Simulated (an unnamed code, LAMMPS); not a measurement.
# Amorphous 59Ga2O3-41P2O5 (mol %) (128 atoms) in motion, part 2 of 3

Wanted: a short trajectory of amorphous 59Ga2O3-41P2O5 (mol %) (128 atoms) with its pair distributions.

unnamed code; Kohn-Sham DFT, revPBE, PAW (set soft_2), plane waves.

The cell: 26 Ga, 18 P and 84 O. The quench rate of 100 K/ps far exceeds what a furnace or splat quench reaches. The network of bonds at the start is that of the classical potential that made the cell. The Brillouin zone is sampled at Γ only, in a cell whose shortest periodic width is 11 Å.

So far. Step 3 (Single point at the start): Neighbours are counted within 2.50 Å (O-Ga), 1.98 Å (O-P).

### Step 4. Dynamics started at 300 K

A Nosé–Hoover thermostat steers the temperature while disturbing the dynamics little. The time step is 1.0 fs.

Input file input.yaml:

```yaml
crystal:
  lattice:
    - [11.45846, 0.0, 0.0]
    - [0.0, 11.45846, 0.0]
    - [0.0, 0.0, 11.45846]
  atoms:
    [... the 128 atom lines of step 3 ...]
kpoints:
  mp_grid: { grid: [1, 1, 1] }
hamiltonian:
  xc: revpbe
scf:
  occupations: { method: fixed }
output:
  forces: true
md:
  timestep: 1.0
  n_steps: 120
  ensemble: nvt_nose_hoover
  temperature: 300
  initial_velocities: maxwell_boltzmann
  seed: 9588
```

The run is started by

```bash
$ dft run input.yaml --threads 4 --pin off --max-ram 8192MiB --backend cpu --events-out ev --progress --plain --runs-dir out
```

Numbers of over 12 decimals in the logs are rounded to 6 here.

What it wrote:

```text
Warning: md: disabling space-group detection — thermal motion breaks the input geometry's symmetry, so no spatial operation reduces the k-mesh or symmetrises the density; time reversal is kept, so that k and −k are solved as one point where they differ and the mesh holds both, and exact exchange and, on two spinor components, a DFT+U term hold to it where the run has them: [...]
[...]
Crystal: 128 atoms, lattice volume = 1504.453 Å³
Basis set: ecut = 420 eV, 29423 PW (Γ), exchange–correlation on 160×160×160 points (8 copies of the dense FFT grid, shifted against one another)
Bands: 594, of which v1, the nominal top of the filled ones, is band 466 counted from 1 (465 counted from 0)
Symmetry: 1 space group operations
k-points: 1
[...]
SCF iter   1: F=—  HF=-159900.609782 eV  |F-HF|=—  |Δ(HF+E_count)|=         —  Δρ=5.37e-3  dr2=4.80e-1  ethr=1.77e-3  ⟨swp⟩=5.0  Hψ=2225  notcnv=0  defer=124
[...]
SCF iter  10: F=-159900.529724 eV  HF=-159900.529724 eV  |F-HF|=1.03e-7  |Δ(HF+E_count)|=   5.72e-7  Δρ=2.23e-6  dr2=8.22e-8  ethr=1.07e-11  ⟨swp⟩=3.0  Hψ=2126  notcnv=0
SCF 1 converged in 10 iterations: F = -159900.529724 eV  dr2 = 8.22e-8
[...]
md step     0: t =     0.00 fs  T =   300.0 K  F+E_penalty+E_count = -159900.52972407 eV  E_kin = 4.924806 eV  conserved = -159895.60491811 eV  (10 SCF iters)
[...]
md step     1: t =     1.00 fs  T =   299.7 K  F+E_penalty+E_count = -159900.52550863 eV  E_kin = 4.920701 eV  conserved = -159895.60480735 eV  (9 SCF iters)
[...]
md step     2: t =     2.00 fs  T =   306.3 K  F+E_penalty+E_count = -159900.63350036 eV  E_kin = 5.028031 eV  conserved = -159895.60546712 eV  (9 SCF iters)
md step     3: t =     3.00 fs  T =   318.9 K  F+E_penalty+E_count = -159900.84271590 eV  E_kin = 5.235848 eV  conserved = -159895.60683935 eV  (9 SCF iters)
md step     4: t =     4.00 fs  T =   336.4 K  F+E_penalty+E_count = -159901.13055457 eV  E_kin = 5.521650 eV  conserved = -159895.60877801 eV  (9 SCF iters)
md step     5: t =     5.00 fs  T =   356.6 K  F+E_penalty+E_count = -159901.46514079 eV  E_kin = 5.853713 eV  conserved = -159895.61105778 eV  (4 SCF iters)
md step     6: t =     6.00 fs  T =   377.4 K  F+E_penalty+E_count = -159901.80894732 eV  E_kin = 6.194699 eV  conserved = -159895.61339261 eV  (4 SCF iters)
md step     7: t =     7.00 fs  T =   396.3 K  F+E_penalty+E_count = -159902.12330642 eV  E_kin = 6.506126 eV  conserved = -159895.61548468 eV  (4 SCF iters)
md step     8: t =     8.00 fs  T =   411.4 K  F+E_penalty+E_count = -159902.37316649 eV  E_kin = 6.753095 eV  conserved = -159895.61707494 eV  (3 SCF iters)
md step     9: t =     9.00 fs  T =   420.8 K  F+E_penalty+E_count = -159902.53133729 eV  E_kin = 6.908528 eV  conserved = -159895.61796787 eV  (4 SCF iters)
md step    10: t =    10.00 fs  T =   423.7 K  F+E_penalty+E_count = -159902.58154774 eV  E_kin = 6.956204 eV  conserved = -159895.61807428 eV  (9 SCF iters)
md step    11: t =    11.00 fs  T =   419.8 K  F+E_penalty+E_count = -159902.51991512 eV  E_kin = 6.892233 eV  conserved = -159895.61741899 eV  (4 SCF iters)
md step    12: t =    12.00 fs  T =   409.7 K  F+E_penalty+E_count = -159902.35475292 eV  E_kin = 6.724889 eV  conserved = -159895.61611373 eV  (4 SCF iters)
md step    13: t =    13.00 fs  T =   394.3 K  F+E_penalty+E_count = -159902.10495673 eV  E_kin = 6.473013 eV  conserved = -159895.61433104 eV  (4 SCF iters)
md step    14: t =    14.00 fs  T =   375.5 K  F+E_penalty+E_count = -159901.79738433 eV  E_kin = 6.163407 eV  conserved = -159895.61226639 eV  (4 SCF iters)
md step    15: t =    15.00 fs  T =   355.0 K  F+E_penalty+E_count = -159901.46370920 eV  E_kin = 5.827681 eV  conserved = -159895.61012301 eV  (3 SCF iters)
md step    16: t =    16.00 fs  T =   335.0 K  F+E_penalty+E_count = -159901.13715138 eV  E_kin = 5.498973 eV  conserved = -159895.60809694 eV  (4 SCF iters)
md step    17: t =    17.00 fs  T =   317.3 K  F+E_penalty+E_count = -159900.84934165 eV  E_kin = 5.208814 eV  conserved = -159895.60636615 eV  (3 SCF iters)
md step    18: t =    18.00 fs  T =   303.6 K  F+E_penalty+E_count = -159900.62746715 eV  E_kin = 4.984274 eV  conserved = -159895.60508132 eV  (4 SCF iters)
md step    19: t =    19.00 fs  T =   295.2 K  F+E_penalty+E_count = -159900.49177712 eV  E_kin = 4.845473 eV  conserved = -159895.60436227 eV  (3 SCF iters)
md step    20: t =    20.00 fs  T =   292.6 K  F+E_penalty+E_count = -159900.45361949 eV  E_kin = 4.803641 eV  conserved = -159895.60428499 eV  (9 SCF iters)
md step    21: t =    21.00 fs  T =   296.1 K  F+E_penalty+E_count = -159900.51427757 eV  E_kin = 4.859991 eV  conserved = -159895.60485222 eV  (4 SCF iters)
md step    22: t =    22.00 fs  T =   304.9 K  F+E_penalty+E_count = -159900.66493703 eV  E_kin = 5.005703 eV  conserved = -159895.60598429 eV  (4 SCF iters)
md step    23: t =    23.00 fs  T =   318.2 K  F+E_penalty+E_count = -159900.88796364 eV  E_kin = 5.223206 eV  conserved = -159895.60752652 eV  (4 SCF iters)
[...]
md step   113: t =   113.00 fs  T =   405.3 K  F+E_penalty+E_count = -159903.99409280 eV  E_kin = 6.653877 eV  conserved = -159895.61457936 eV  (4 SCF iters)
md step   114: t =   114.00 fs  T =   405.9 K  F+E_penalty+E_count = -159904.02118369 eV  E_kin = 6.663786 eV  conserved = -159895.61462076 eV  (4 SCF iters)
md step   115: t =   115.00 fs  T =   406.7 K  F+E_penalty+E_count = -159904.05057945 eV  E_kin = 6.676058 eV  conserved = -159895.61457208 eV  (4 SCF iters)
md step   116: t =   116.00 fs  T =   407.6 K  F+E_penalty+E_count = -159904.08259794 eV  E_kin = 6.690910 eV  conserved = -159895.61451339 eV  (3 SCF iters)
md step   117: t =   117.00 fs  T =   408.7 K  F+E_penalty+E_count = -159904.11770710 eV  E_kin = 6.708715 eV  conserved = -159895.61451753 eV  (4 SCF iters)
md step   118: t =   118.00 fs  T =   409.9 K  F+E_penalty+E_count = -159904.15544600 eV  E_kin = 6.728960 eV  conserved = -159895.61461371 eV  (4 SCF iters)
md step   119: t =   119.00 fs  T =   411.2 K  F+E_penalty+E_count = -159904.19399402 eV  E_kin = 6.749831 eV  conserved = -159895.61477743 eV  (3 SCF iters)
[...]
md step   120: t =   120.00 fs  T =   412.3 K  F+E_penalty+E_count = -159904.23063938 eV  E_kin = 6.768677 eV  conserved = -159895.61493333 eV  (9 SCF iters)
SCF converged after 9 iterations
Free energy (F): -159904.230639 eV
[...]
Internal energy: -159904.230639 eV  (E = F + TS)
E sigma→0 (E₀):  -159904.230639 eV
Fermi energy:    6.005168 eV
[...]
--- Forces (eV/Å), atoms counted from 1 ---
  atom   1  Ga    -0.52805623     0.16331136    -0.30392202
  atom   2  Ga    -0.83509250    -1.07296595    -2.19517876
  atom   3  Ga     0.77410625     0.80052280    -0.60424656
  atom   4  Ga     0.31283827    -0.30609684    -0.13205296
  atom   5  Ga    -0.03862183     0.38268162     0.33639898
  atom   6  Ga    -0.16045776    -1.38479681    -0.16540863
  atom   7  Ga     0.45216906    -0.51958950     0.76315563
  atom   8  Ga    -0.51871106     0.59622528    -0.03824548
  atom   9  Ga    -0.52250511     0.12610758     0.68190100
  atom  10  Ga     0.00116882     0.64210250    -0.00579480
  atom  11  Ga     0.94319382     0.52763364     0.54671051
  atom  12  Ga     0.22319097    -0.83673460    -0.50570367
  atom  13  Ga    -0.20342359     0.90573190    -0.00722265
  atom  14  Ga    -0.75178324     0.72546296     0.83778317
[...]
atom 127  O      0.40154449    -0.10962766    -0.97548423
  atom 128  O     -0.54353961     0.05037732    -0.39254615
  max |Σ_I F_I| component: 4.42e-5 eV/Å
--- MD trajectory: 120 steps, t = 0.0 → 120.0 fs ---
  final state: T = 412.3 K   F+E_penalty+E_count = -159904.23063938 eV   E_kin = 6.768677 eV
  conserved energy: peak-to-peak 1.416e-2 eV (1.106e-4 eV/atom) over 120.0 fs
```

The job ended after 60 min (4 threads of Arm Neoverse N1, shared host; peak memory 2.7 GiB; 3.9 h of CPU time).

The program notes that it switched symmetry off.

The trajectory, sampled:

| time (fs) | T (K) | potential (meV/atom) | conserved (meV/atom) |
| --- | --- | --- | --- |
| 0.0 | 300 | 0.0 | 0.00 |
| 8.0 | 411 | -14.4 | -0.09 |
| 16.0 | 335 | -4.7 | -0.02 |
| 24.0 | 334 | -4.9 | -0.03 |
| 32.0 | 407 | -14.7 | -0.07 |
| 40.0 | 411 | -15.8 | -0.04 |
| 48.0 | 442 | -20.8 | -0.08 |
| 56.0 | 400 | -16.5 | -0.03 |
| 64.0 | 487 | -29.3 | -0.10 |
| 72.0 | 406 | -20.6 | -0.04 |
| 80.0 | 421 | -24.0 | -0.07 |
| 88.0 | 418 | -25.0 | -0.07 |
| 96.0 | 416 | -26.0 | -0.07 |
| 104.0 | 420 | -27.8 | -0.08 |
| 112.0 | 405 | -26.9 | -0.07 |
| 120.0 | 412 | -28.9 | -0.08 |

Mean square displacement from the first frame to the last: Ga 0.089 Å², P 0.076 Å², O 0.11 Å².

Table of mean square displacement by time lag:

| time lag (fs) | Ga (Å²) | O (Å²) | P (Å²) |
| --- | --- | --- | --- |
| 1.0 | 1.6e-5 | 6.1e-5 | 3.4e-5 |
| 3.0 | 1.4e-4 | 5.4e-4 | 3.0e-4 |
| 5.0 | 3.9e-4 | 0.00149 | 8.2e-4 |
| 8.0 | 9.9e-4 | 0.00366 | 0.00199 |
| 10.0 | 0.00154 | 0.00551 | 0.00299 |
| 13.0 | 0.00259 | 0.00868 | 0.00467 |
| 15.0 | 0.00342 | 0.0109 | 0.00585 |
| 18.0 | 0.00487 | 0.0144 | 0.00760 |
| 20.0 | 0.00596 | 0.0166 | 0.00871 |
| 23.0 | 0.00777 | 0.0199 | 0.0103 |
| 25.0 | 0.00908 | 0.0220 | 0.0112 |
| 28.0 | 0.0112 | 0.0251 | 0.0126 |
| 30.0 | 0.0127 | 0.0272 | 0.0135 |
| 32.0 | 0.0143 | 0.0293 | 0.0144 |
| 35.0 | 0.0167 | 0.0325 | 0.0158 |
| 37.0 | 0.0185 | 0.0347 | 0.0169 |
| 40.0 | 0.0211 | 0.0380 | 0.0186 |
| 42.0 | 0.0230 | 0.0403 | 0.0198 |
| 45.0 | 0.0258 | 0.0438 | 0.0217 |
| 47.0 | 0.0277 | 0.0461 | 0.0231 |
| 50.0 | 0.0306 | 0.0494 | 0.0252 |
| 52.0 | 0.0325 | 0.0516 | 0.0266 |
| 55.0 | 0.0355 | 0.0547 | 0.0289 |
| 57.0 | 0.0374 | 0.0567 | 0.0304 |
| 60.0 | 0.0404 | 0.0597 | 0.0329 |

Over the second half of 120 fs the temperature averages 423 K, falling from about 450 to 408 K (means over the first and last quarter of that half). The conserved energy stays within 0.11 meV/atom, peak to peak. From first frame to last O has the largest mean square displacement, 0.11 Å² at the end; the farthest move is 0.70 Å. The mean temperature of 423 K lies well off the 300 K of the input, so the thermostat hasn't yet brought the run to equilibrium. The count of bonds goes from 212 in the first frame to 205 in the last, by one set of cutoffs: 10 pairs passed out of them and 3 came within. The run spans 0.12 ps, too short for its means to be equilibrium values.

### Step 5. Structure statistics late in the run

The g(r) is a mean over the second half; what follows it is taken at the last frame.

Bonds before and after, by the cutoffs listed below:

| pair | bonds before | bonds after | mean before (Å) | mean after (Å) | spread before (Å) | spread after (Å) |
| --- | --- | --- | --- | --- | --- | --- |
| O-Ga | 140 | 133 | 2.050 | 1.994 | 0.137 | 0.159 |
| O-P | 72 | 72 | 1.529 | 1.574 | 0.019 | 0.053 |

Density 4.10 g/cm³, 11.75 Å³ an atom.

Mean of 14 frames. Pair distribution functions g(r), in bins of 0.2 Å:

| r (Å) | total | O-O | O-Ga | O-P | Ga-Ga | Ga-P | P-P |
| --- | --- | --- | --- | --- | --- | --- | --- |
| 1.40 | 0.22 | 0.00 | 0.00 | 1.19 | 0.00 | 0.00 | 0.00 |
| 1.60 | 1.90 | 0.00 | 0.00 | 10.29 | 0.00 | 0.00 | 0.00 |
| 1.80 | 0.80 | 0.00 | 2.86 | 0.23 | 0.00 | 0.00 | 0.00 |
| 2.00 | 1.32 | 0.00 | 4.94 | 0.00 | 0.00 | 0.00 | 0.00 |
| 2.20 | 0.28 | 0.03 | 1.00 | 0.00 | 0.00 | 0.00 | 0.00 |
| 2.40 | 0.56 | 1.01 | 0.46 | 0.00 | 0.00 | 0.00 | 0.00 |
| 2.60 | 1.40 | 3.04 | 0.31 | 0.00 | 0.14 | 0.00 | 0.00 |
| 2.80 | 0.95 | 1.84 | 0.31 | 0.07 | 1.03 | 0.21 | 0.55 |
| 3.00 | 1.01 | 1.52 | 0.31 | 0.46 | 1.85 | 1.64 | 0.67 |
| 3.20 | 1.15 | 1.01 | 0.54 | 1.09 | 1.58 | 5.22 | 0.45 |
| 3.40 | 1.00 | 0.78 | 0.84 | 1.17 | 2.25 | 2.30 | 0.00 |
| 3.60 | 0.95 | 0.60 | 1.28 | 1.10 | 1.79 | 1.12 | 0.32 |
| 3.80 | 0.91 | 0.54 | 1.06 | 1.67 | 0.91 | 0.38 | 1.08 |
| 4.00 | 1.04 | 0.74 | 1.21 | 1.52 | 0.66 | 0.98 | 1.25 |
| 4.20 | 1.12 | 0.78 | 1.58 | 1.42 | 0.63 | 0.54 | 2.25 |
| 4.40 | 1.09 | 0.88 | 1.51 | 1.14 | 0.80 | 0.65 | 1.58 |
| 4.60 | 1.02 | 1.14 | 1.16 | 0.76 | 0.45 | 0.60 | 1.12 |
| 4.80 | 1.05 | 1.29 | 0.98 | 0.71 | 0.51 | 0.91 | 1.29 |
| 5.00 | 1.00 | 1.23 | 0.77 | 0.80 | 0.72 | 1.02 | 1.47 |
| 5.20 | 0.98 | 1.15 | 0.67 | 1.02 | 0.94 | 1.01 | 0.83 |
| 5.40 | 0.99 | 1.20 | 0.70 | 0.91 | 1.14 | 0.83 | 1.25 |
| 5.60 | 0.92 | 0.96 | 0.76 | 0.93 | 1.25 | 1.20 | 0.85 |

Bonds by pair of elements; cutoffs follow the first minimum of g(r), held within bounds set by covalent radii, and pairs that aren't listed don't count as bonded:

| pair A-B | cutoff (Å) | bonds | mean length (Å) | spread (Å) | shortest (Å) | B about A | A about B |
| --- | --- | --- | --- | --- | --- | --- | --- |
| O-Ga | 2.5 | 133 | 1.99 | 0.159 | 1.75 | 1.58 | 5.12 |
| O-P | 2.08 | 72 | 1.57 | 0.053 | 1.48 | 0.857 | 4 |

How many atoms have how many bonded neighbours:

| element | mean | 2 | 3 | 4 | 5 | 6 |
| --- | --- | --- | --- | --- | --- | --- |
| Ga | 5.12 | 0 | 0 | 4 | 15 | 7 |
| O | 2.44 | 52 | 27 | 5 | 0 | 0 |
| P | 4 | 0 | 0 | 18 | 0 | 0 |

Bond angles (no mean is given where the spread exceeds 20°):

| angle | count | mean (°) | spread (°) |
| --- | --- | --- | --- |
| O-Ga-O | 279 | - | - |
| O-P-O | 108 | 109 | 5.7 |
| Ga-O-P | 81 | 131 | 12.5 |
| Ga-O-Ga | 78 | 111 | 18.4 |
| P-O-P | 4 | 135 | 13.1 |

Oxygen atoms by the number of network formers (Si, P, Ge, B, Al, As, Ga) bound to them:

| network formers bound to O | O atoms | per cent |
| --- | --- | --- |
| 0 | 0 | 0 |
| 1 | 0 | 0 |
| 2 | 52 | 61.9 |
| 3 | 27 | 32.1 |
| 4 | 5 | 6 |

Network units: each former by its oxygen neighbours and how many of them bridge to another former:

| former | O neighbours | bridging O | atoms |
| --- | --- | --- | --- |
| P | 4 | 4 | 18 |
| Ga | 4 | 4 | 4 |
| Ga | 5 | 5 | 15 |
| Ga | 6 | 6 | 7 |

Bond length by coordination (bonds to H left out):

| element | coordination | atoms | mean bond length (Å) |
| --- | --- | --- | --- |
| Ga | 4 | 4 | 1.9 |
| Ga | 5 | 15 | 1.99 |
| Ga | 6 | 7 | 2.04 |
| O | 2 | 52 | 1.74 |
| O | 3 | 27 | 1.93 |
| O | 4 | 5 | 2.08 |

Rings of the network by King's shortest-path rule, up to 12 atoms, one path for each pair of neighbours; H, halogens, alkali and alkaline-earth atoms are left out, and the last column divides by all other atoms, bonded or not:

| ring size (atoms) | rings | per network atom |
| --- | --- | --- |
| 4 | 20 | 0.156 |
| 6 | 47 | 0.367 |
| 8 | 66 | 0.516 |
| 10 | 62 | 0.484 |
| 12 | 24 | 0.188 |

First main peaks of g(r), for some of the pairs, lie near 2.6 Å (O-O), 1.9 Å (O-Ga), 1.6 Å (O-P) and 3.2 Å (Ga-P). Counting bonds as in the table, 58 % of Ga atoms have 5, 62 % of O atoms have 2 and all P atoms have 4 bonded neighbours. 62 % of the oxygens bridge two formers (P and Ga) and 0 % are non-bridging; 32 % join three; 6 % join four. The commonest Ga unit has 5 oxygens, 5 of them shared with other formers (15 of 26 atoms). Rings of 8 atoms are the most common (30 % of those counted); sizes run from 4 to 12, where the search stops.

(Part 2 of 3 ends here.)

[Logs are printed without paths, hosts, clocks, repeated set-up lines and the standing remarks that a program may print on its own settings, such as how far it seeks lower states.]

[Hosts, paths, dates, database ids (printed as entryN), source tags and the programs' standing remarks are cut or masked in the printed files.]
